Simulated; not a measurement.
# Simulated STM of W(310)

Aim: Tersoff-Hamann images and vacuum spectra of W(310).

Calculated with an electronic-structure code; plane-wave DFT, PBE-D3(BJ), built-in PAW, in the first sound run; inputs show where later runs differ.

This is a report of a sequence of runs, with most program output left out.

### 1. The starting structure

The cell holds 10 atoms: 10 W. Cell: a = 3.160 Å, b = 5.240 Å, c = 25.994 Å, α = 90.0°, β = 90.0°, γ = 107.5°. Vacuum lies along c.

### 2. Relaxation

The structure is relaxed first, because levels and dipoles at a surface follow the positions of the outer atoms.

The input, input.yaml:

```yaml
crystal:
  lattice:
    - [3.16, 0.0, 0.0]
    - [-1.58, 4.9963987, 0.0]
    - [0.0, 0.0, 25.9935176655]
  atoms:
    - { symbol: W, position: [0.9, 0.8, 0.3270046059] }
    - { symbol: W, position: [0.2, 0.4, 0.3654480268] }
    - { symbol: W, position: [0.5, 0.0, 0.4038914477] }
    - { symbol: W, position: [0.8, 0.6, 0.4423348686] }
    - { symbol: W, position: [0.1, 0.2, 0.4807782895] }
    - { symbol: W, position: [0.4, 0.8, 0.5192217105] }
    - { symbol: W, position: [0.7, 0.4, 0.5576651314] }
    - { symbol: W, position: [0.0, 0.0, 0.5961085523] }
    - { symbol: W, position: [0.3, 0.6, 0.6345519732] }
    - { symbol: W, position: [0.6, 0.2, 0.6729953941] }
kpoints:
  mp_grid: { grid: [9, 6, 1] }
hamiltonian:
  xc: pbe
  dispersion: d3bj
scf:
  occupations: { method: fermi_dirac, width: 0.1 }
  convergence: { dr2_threshold: 1.0e-08 }
efield:
  axis: 3
  dipole_correction: true
  ramp_position: 0.97
  ramp_width: 0.06
relax:
  f_tol: 0.015
  max_steps: 90
  constraints: [{ sites: [0, 1, 2] }]
output:
  write_potential: true
  write_density: true
  volumetric_format: npy
```

The run is started by

```
> dft run input.yaml --threads 4 --pin off --max-ram 6144MiB --backend cpu --events-out ev --progress --plain --runs-dir out
```

Elapsed: 2.5 min, on 4 threads of AMD EPYC 7B13 (Zen 3), shared host; peak memory 1.4 GiB; 9.7 min of CPU time.

Relaxation path:

```
step  energy less that of the first step (eV)  largest force component (eV/Å)
   1                                   0.0000                          2.0571
   2                                  -0.1868                          0.8583
   3                                  -0.2272                          0.2340
   4                                  -0.2283                          0.2658
   5                                  -0.2395                          0.0477
   6                                  -0.2397                          0.0206
   7                                  -0.2397                          0.0013
```

The atoms that moved most (Å):

```
atom      dx      dy      dz  length
 W10  -0.002   0.049  -0.191   0.197
  W9  -0.001  -0.039   0.006   0.039
  W4   0.000  -0.013  -0.027   0.030
  W7  -0.001  -0.003  -0.025   0.025
  W8  -0.001  -0.024   0.003   0.025
  W5   0.000  -0.020  -0.007   0.021
  W6   0.000  -0.009  -0.009   0.013
```

Numbers from this step:

```
energy at zero smearing        : -103845.7240 eV
work function, upper face      : 4.105 eV
work function, lower face      : 4.067 eV
dipole along the normal        : -0.003308 e·Å
step between the vacuum levels : 0.03791 eV
```

The relaxation took 7 steps and lowered the energy by 0.24 eV; the largest force on the free atoms ends at 0.0013 eV/Å.

The work function of the upper face is 4.10 eV.

### 3. Images and spectra

This step: plane-wave DFT, PBE-D3(BJ), built-in PAW; Tersoff-Hamann images.

In the Tersoff-Hamann model the current follows the density of the states between the Fermi level and the bias, at the tip's place. That density is a faint tail, so the mesh is dense, empty bands are added and converged tightly, and narrow windows give the spectrum.

The input, input.yaml:

```yaml
crystal:
  lattice:
    - [3.16, 0.0, 0.0]
    - [-1.58, 4.9963987, 0.0]
    - [0.0, 0.0, 25.9935176655]
  atoms:
    - { symbol: W, position: [0.9, 0.8, 0.3270046059] }
    - { symbol: W, position: [0.2, 0.4, 0.3654480268] }
    - { symbol: W, position: [0.5, 0.0, 0.4038914477] }
    - { symbol: W, position: [0.7986599279, 0.5974327095, 0.4412775276] }
    - { symbol: W, position: [0.0978897294, 0.1960054949, 0.4805018713] }
    - { symbol: W, position: [0.3989409063, 0.7981230154, 0.5188784734] }
    - { symbol: W, position: [0.6994939829, 0.3994369511, 0.5567002961] }
    - { symbol: W, position: [-0.0026624502, -0.0048752472, 0.596219759] }
    - { symbol: W, position: [0.2956678104, 0.5922155724, 0.6347991694] }
    - { symbol: W, position: [0.6041960446, 0.2097658, 0.665660662] }
kpoints:
  mp_grid: { grid: [20, 12, 1] }
hamiltonian:
  xc: pbe
  dispersion: d3bj
scf:
  occupations: { method: fermi_dirac, width: 0.05 }
  convergence: { dr2_threshold: 1.0e-09 }
  n_extra_bands: 22
efield:
  axis: 3
  dipole_correction: true
  ramp_position: 0.97
  ramp_width: 0.06
output:
  band_densities:
    - { e_range: [-0.3, 0] }
    - { e_range: [-1.0, 0] }
    - { e_range: [-2.0, 0] }
    - { e_range: [0, 0.3] }
    - { e_range: [0, 1.0] }
    - { e_range: [0, 2.0] }
    - { e_range: [-2.0, -1.8] }
    - { e_range: [-1.8, -1.6] }
    - { e_range: [-1.6, -1.4] }
    - { e_range: [-1.4, -1.2] }
    - { e_range: [-1.2, -1.0] }
    - { e_range: [-1.0, -0.8] }
    - { e_range: [-0.8, -0.6] }
    - { e_range: [-0.6, -0.4] }
    - { e_range: [-0.4, -0.2] }
    - { e_range: [-0.2, 0.0] }
    - { e_range: [0.0, 0.2] }
    - { e_range: [0.2, 0.4] }
    - { e_range: [0.4, 0.6] }
    - { e_range: [0.6, 0.8] }
    - { e_range: [0.8, 1.0] }
    - { e_range: [1.0, 1.2] }
    - { e_range: [1.2, 1.4] }
    - { e_range: [1.4, 1.6] }
    - { e_range: [1.6, 1.8] }
    - { e_range: [1.8, 2.0] }
  band_residual_tolerance: 0.0001
  dos: { projected: true, e_range: [-5, 4] }
  write_potential: true
  write_density: true
  volumetric_format: npy
```

The job ended after 3.2 min (4 threads; peak memory 4.4 GiB).

Numbers from this step:

* energy at zero smearing: -103845.7050 eV
* work function, upper face: 4.099 eV
* work function, lower face: 4.068 eV
* dipole along the normal: -0.002701 e·Å
* decay constant at -0.3 V: 1.099 Å⁻¹
* decay constant at -1 V: 1.108 Å⁻¹
* decay constant at -2 V: 1.130 Å⁻¹
* decay constant at +0.3 V: 1.003 Å⁻¹
* decay constant at +1 V: 0.9975 Å⁻¹
* decay constant at +2 V: 0.9487 Å⁻¹
* step between the vacuum levels: 0.03095 eV

Tip height over the top atom over a1 and a2. Constant current at the density 2.846e-04 e/Å^3, sample bias +0.3 V.

Ten even steps from '0' (2.69 Å) to '9' (3.17 Å):
```
555555566666666665555555
333344444444444444333333
112222333333333222221111
001111122222211111000000
000011111111111000000000
011111111111111100000000
222222222222222222222222
333333333333333333333333
555555555555555555555555
666666666666666666666666
777777777777888888888877
888888888888999999999888
999899999999999999999999
999999999999999999999999
999999999999999999999999
888888899999999999999888
777778888888888888888877
666667777777777777776666
```
Columns: a1 from 0 to 0.958; rows upwards: a2 from 0 to 0.944.

Tip height over the top atom over a1 and a2. Constant current at the density 3.108e-03 e/Å^3, sample bias +2 V.

Ten even steps from '_' (2.22 Å) to '@' (3.35 Å):
```
************########################************
====++++++++++******************++++++++========
::------==========================------::::::::
......::::::----------------::::::........____..
____..........::::::::::........________________
____..........................__________________
................................................
----::::::::::::::::::::------------------------
========----------==========++++++++++++++++++==
++++++++++++++++++++++**************************
##******************############%%%%############
##################%%%%%%%%%%%%%%%%%%%%%%%%%%%%%%
%%%%%%%%%%%%%%%%%%%%@@@@@@@@@@@@@@@@@@@@@@%%%%%%
%%%%%%%%%%%%%%@@@@@@@@@@@@@@@@@@@@@@@@@@@@@@@@%%
%%%%%%%%%%%%@@@@@@@@@@@@@@@@@@@@@@@@@@@@@@@@@@%%
%%%%%%%%%%%%@@@@@@@@@@@@@@@@@@@@@@@@@@@@@@%%%%%%
%%%%%%%%%%%%%%%%@@@@@@@@@@@@@@@@@@@@%%%%%%%%%%%%
############%%%%%%%%%%%%%%%%%%%%%%%%%%##########
```
Columns: a1 from 0 to 0.958; rows upwards: a2 from 0 to 0.944.

Tip height over the top atom over a1 and a2. Constant current at the density 7.334e-06 e/Å^3, sample bias -0.3 V.

Ten even steps from '0' (4.31 Å) to '9' (4.64 Å):
```
222211111000000111122222
111100000000000000011111
000000000000000000000000
111110000000000111111111
222222222222222222222222
333333333333333333333333
555555555555555444444444
666666666666666666666666
777888888877777777777777
888999999888888888888888
999999999999888888888899
999999999999888888889999
999999999988888888888999
999999888887777777788888
888888777766666666677778
777666665555555555566666
555555444333333334444555
433333322221112222333333
```
Columns: a1 from 0 to 0.958; rows upwards: a2 from 0 to 0.944.

Tip height over the top atom over a1 and a2. Constant current at the density 7.522e-04 e/Å^3, sample bias -2 V.

Ten even steps from '_' (2.76 Å) to '@' (3.19 Å):
```
::::::::::::::::..............::::::::::::::::::
................____________....................
________________________________________________
________________________________________________
____............................________________
..::::::::::::::::::::::::::::::................
------==================------------------------
++++++++++++++++++++++++++++====================
******##############************++++++++++******
##%%%%%%%%%%%%%%%%%%%%##########******##########
%%@@@@@@@@@@@@@@@@%%%%%%%%%%############%%%%%%%%
@@@@@@@@@@@@@@@@@@@@@@%%%%%%%%%%%%%%%%%%%%%%@@@@
@@@@@@@@@@@@@@@@@@@@@@%%%%%%%%%%%%%%%%%%%%@@@@@@
@@@@@@@@@@@@@@@@%%%%%%%%%%########%%%%%%%%%%@@@@
%%%%%%%%%%%%%%%%%%######################%%%%%%%%
################********++++++++********########
**********++++++++================++++++++++****
============--------------------------==========
```
Columns: a1 from 0 to 0.958; rows upwards: a2 from 0 to 0.944.

Density over a1 and a2. Constant height 4.5 Å over the top atom, sample bias +1 V.

Ten even steps from '_' (0.42 × 1e-4 e/Å³) to '@' (1.11 × 1e-4 e/Å³):
```
======++++++++++++++++++++++++++++++++++++======
------------------------------------------------
............::::::::::::::::::::................
________________________________________________
________________________________________________
________________________________________________
________________________________________________
................................................
::::::::::::::::::::::::::::::::::::::::::::::::
================================================
++++++++++++++++++++++++++++************++++++++
################################################
%%%%%%%%%%%%%%%%%%%%%%%%%%%%%%@@@@%%%%%%%%%%%%%%
@@@@@@@@@@@@@@@@@@@@@@@@@@@@@@@@@@@@@@@@@@@@@@@@
@@@@@@@@@@@@@@@@@@@@@@@@@@@@@@@@@@@@@@@@@@@@@@@@
@@@@@@@@@@@@@@@@@@@@@@@@@@@@@@@@@@@@@@@@@@@@@@@@
%%%%%%%%%%%%%%%%%%%%%%%%%%%%%%%%%%%%%%%%%%%%%%%%
************************##**********************
```
Columns: a1 from 0 to 0.958; rows upwards: a2 from 0 to 0.944.

The local density of states 4 A over the top atom by energy, zero at the Fermi level; values in e/(Å³ eV):

```
energy (eV)  mean over the cell  over W (atom 10)
      -1.90              8.7e-6            1.1e-5
      -1.70              1.6e-5            1.9e-5
      -1.50              1.0e-5            1.3e-5
      -1.30              1.7e-5            2.0e-5
      -1.10              2.8e-5            3.0e-5
      -0.90              4.0e-5            3.9e-5
      -0.70              3.9e-5            3.8e-5
      -0.50              8.4e-5            9.5e-5
      -0.30              9.1e-5            1.1e-4
      -0.10              6.8e-5            7.7e-5
       0.10              1.5e-4            1.9e-4
       0.30              1.1e-4            1.4e-4
       0.50              1.2e-4            1.6e-4
       0.70              3.3e-4            5.7e-4
       0.90              3.2e-4            5.5e-4
       1.10              3.8e-4            6.2e-4
       1.30              2.4e-4            4.1e-4
       1.50              2.2e-4            4.0e-4
       1.70              2.7e-4            4.6e-4
       1.90              2.5e-4            4.5e-4
```

States from 0 to 1 eV. The planar mean of the window's density by height over the top atom:

```
height over the top atom (Å)  planar mean of the window's density (e/Å³)
                        1.50                                      0.0204
                        1.75                                      0.0138
                        2.00                                     0.00908
                        2.25                                     0.00583
                        2.50                                     0.00370
                        2.75                                     0.00232
                        3.00                                     0.00145
                        3.25                                      9.0e-4
                        3.50                                      5.5e-4
                        3.75                                      3.4e-4
                        4.00                                      2.0e-4
                        4.25                                      1.2e-4
                        4.50                                      7.5e-5
                        4.75                                      4.5e-5
                        5.00                                      2.7e-5
                        5.25                                      1.6e-5
                        5.50                                      9.5e-6
                        5.75                                      5.7e-6
                        6.00                                      3.4e-6
                        6.25                                      2.0e-6
                        6.50                                      1.2e-6
                        6.75                                      7.1e-7
                        7.00                                      4.3e-7
```

Projected DOS per atom over height of the atomic layer and energy from the Fermi level. Layers: W W W W W W W W W W from below.

Values in states/eV, 22 rows by 10 columns, each cell a mean:
```
0.90 1.53 1.75 1.77 1.98 1.88 1.79 1.71 1.26 1.01
0.82 1.03 1.34 1.56 1.05 1.03 1.47 1.47 1.07 0.86
0.94 0.89 1.10 1.21 1.06 1.13 1.28 1.22 1.03 0.97
1.23 1.09 1.21 1.32 1.21 1.34 1.29 1.20 1.10 1.21
1.33 0.94 1.03 1.07 1.12 1.06 1.04 0.97 0.90 1.17
1.76 1.16 1.04 0.89 0.91 0.91 0.82 0.87 1.05 1.39
1.77 1.14 0.81 0.62 0.78 0.70 0.68 0.83 1.05 1.57
1.60 1.03 0.53 0.61 0.51 0.57 0.67 0.59 1.12 1.38
1.66 0.83 0.45 0.44 0.35 0.40 0.46 0.48 0.70 1.23
1.59 0.82 0.42 0.34 0.40 0.40 0.39 0.40 0.78 1.24
1.36 0.93 0.39 0.48 0.42 0.41 0.48 0.42 0.87 1.15
1.32 0.94 0.53 0.51 0.55 0.63 0.54 0.50 1.01 1.18
1.63 1.14 0.78 0.76 0.93 0.97 0.81 0.68 1.10 1.31
1.71 1.31 1.15 1.00 1.26 1.20 0.99 1.01 1.21 1.53
1.39 1.28 1.23 1.11 1.29 1.27 0.99 1.20 1.24 1.39
1.29 1.44 1.36 1.32 1.16 1.14 1.16 1.26 1.36 1.33
0.98 1.34 1.38 1.27 1.14 1.12 1.17 1.39 1.32 1.22
0.74 1.17 1.55 1.69 1.71 1.74 1.88 1.74 1.40 1.14
0.56 0.61 0.75 0.59 0.54 0.57 0.58 0.72 0.54 0.59
0.77 0.87 1.02 0.79 0.72 0.70 0.76 1.06 0.86 0.87
0.47 0.82 0.97 1.02 0.89 0.85 0.99 0.96 0.87 0.64
0.46 0.71 1.02 1.10 0.94 0.93 1.08 1.03 0.77 0.55
```
Columns: height of the atomic layer (Å) from 8.5 to 17.3 (not evenly spaced); rows upwards: energy from the Fermi level (eV) from -4.97 to 3.29.

Band density in the ca plane at fractional y = 0.000, with atoms of W within 0.2 Å of it.

Ten steps, logarithmic in the rise over the least value, from '0' (0.00 × 1e-2 Å⁻³) to '9' (3.07 × 1e-2 Å⁻³), each cell a mean:
```
34678998875556676666555788887777765432100000
34678888776777666666556678877777765432100000
34677877778988755566666666666788765421100000
34677777778889754566666655556788865321000000
34677777778988755566666665556788865321100000
34678887777887666666666677767778765431100000
34678998776566666666555788887777765432100000
34679999875456677666545788887777765432100000
```
Columns run along c (16.0 Å, from fractional 0.24 to 0.86 of the cell), rows up along a (3.2 Å). Atoms in or near the plane, at fractional coordinates: W at (0.40, 0.50), W at (0.60, 0.00).

Band density in the ca plane at fractional y = 0.000, with atoms of W within 0.2 Å of it.

Ten steps, logarithmic in the rise over the least value, from '0' (0.00 × 1e-2 Å⁻³) to '9' (8.63 × 1e-2 Å⁻³), each cell a mean:
```
34578999876556777777655799988877765432100000
34678888887667766777666788888888765432100000
34677888888999766667766666677888875432100000
34567777888999855667666665567889875432100000
34567777889999855667666665567889875432100000
34677888888888766667666676678888875432100000
34578999887566777776666788988877765432100000
34578999876556776677655798888877765432100000
```
Columns run along c (16.0 Å, from fractional 0.24 to 0.86 of the cell), rows up along a (3.2 Å). Atoms in or near the plane, at fractional coordinates: W at (0.40, 0.50), W at (0.60, 0.00).

Band density in the ca plane at fractional y = 0.000, with atoms of W within 0.2 Å of it.

Ten steps, logarithmic in the rise over the least value, from '0' (0.00 Å⁻³) to '9' (0.20 Å⁻³), each cell a mean:
```
23467999887667777788777899998877654321000000
23467888888778777888877888888887764321000000
23456778889999877788777776678888765321000000
23456677789999877788767766677888865321000000
23456777889999877788777766678888765321000000
23467788889888877888877777788888765321000000
23467899887667777888777899998877654321000000
23468999877667777788777899998776654321000000
```
Columns run along c (16.0 Å, from fractional 0.24 to 0.86 of the cell), rows up along a (3.2 Å). Atoms in or near the plane, at fractional coordinates: W at (0.40, 0.50), W at (0.60, 0.00).

By hand: a state at energy E under a flat barrier decays with κ = 0.512 √(barrier in eV) Å⁻¹. For the window at +0.3 V the mean barrier is 4.10 − (+0.15) = 3.95 eV, so κ = 1.02 Å⁻¹ for states at the zone centre; the fit gives 1.00 Å⁻¹. The two agree.

Over the biases and setpoints the corrugation runs from 0.20 to 1.1 Å.

### 4. A changed input

A run with a changed input: it repeats the earlier run that gave the images with kpoints.mp_grid.grid from [20, 12, 1] to [5, 3, 1]; its output block differs too.

input.yaml, the sections that differ from step 3:

```yaml
kpoints:
  mp_grid: { grid: [5, 3, 1] }
output:
  band_densities: [{ e_range: [-1.0, 0] }, { e_range: [0, 1.0] }]
  write_potential: true
  write_density: true
  volumetric_format: npy
# crystal, hamiltonian, scf, efield: as in step 3
```

Run time: 10 s. Hardware: 4 threads; peak memory 1.1 GiB.

```
                                  quantity   this run  earlier run  difference
            work function, upper face (eV)      4.103        4.099      0.0039
            work function, lower face (eV)      4.000        4.068      -0.068
             dipole along the normal (e·Å)  -0.008958    -0.002701     -0.0063
              decay constant at -1 V (Å⁻¹)      1.117        1.108      0.0089
corrugation at -1 V, setpoint from 3 Å (Å)     0.4760       0.4579       0.018
              decay constant at +1 V (Å⁻¹)     0.9947       0.9975     -0.0028
corrugation at +1 V, setpoint from 3 Å (Å)     0.9366       0.9437     -0.0072
```

What moves beyond 0.01 in its unit (for the dipole 0.5 % and 5e-5 e·Å, for corrugations under 0.1 Å a tenth of their size): dipole along the normal (-0.00626 e·Å), work function, lower face (-0.0678 eV) and corrugation at -1 V, setpoint from 3 Å (+0.0181 Å).

The change shows in the results, which are not taken further.

(Part 1 of 2 ends here.)

[Logs are printed without paths, hosts, clocks, repeated set-up lines and the standing remarks that a program may print on its own settings, such as how far it seeks lower states.]

[Hosts, paths, dates, database ids (printed as entryN), source tags and the programs' standing remarks are cut or masked in the printed files.]
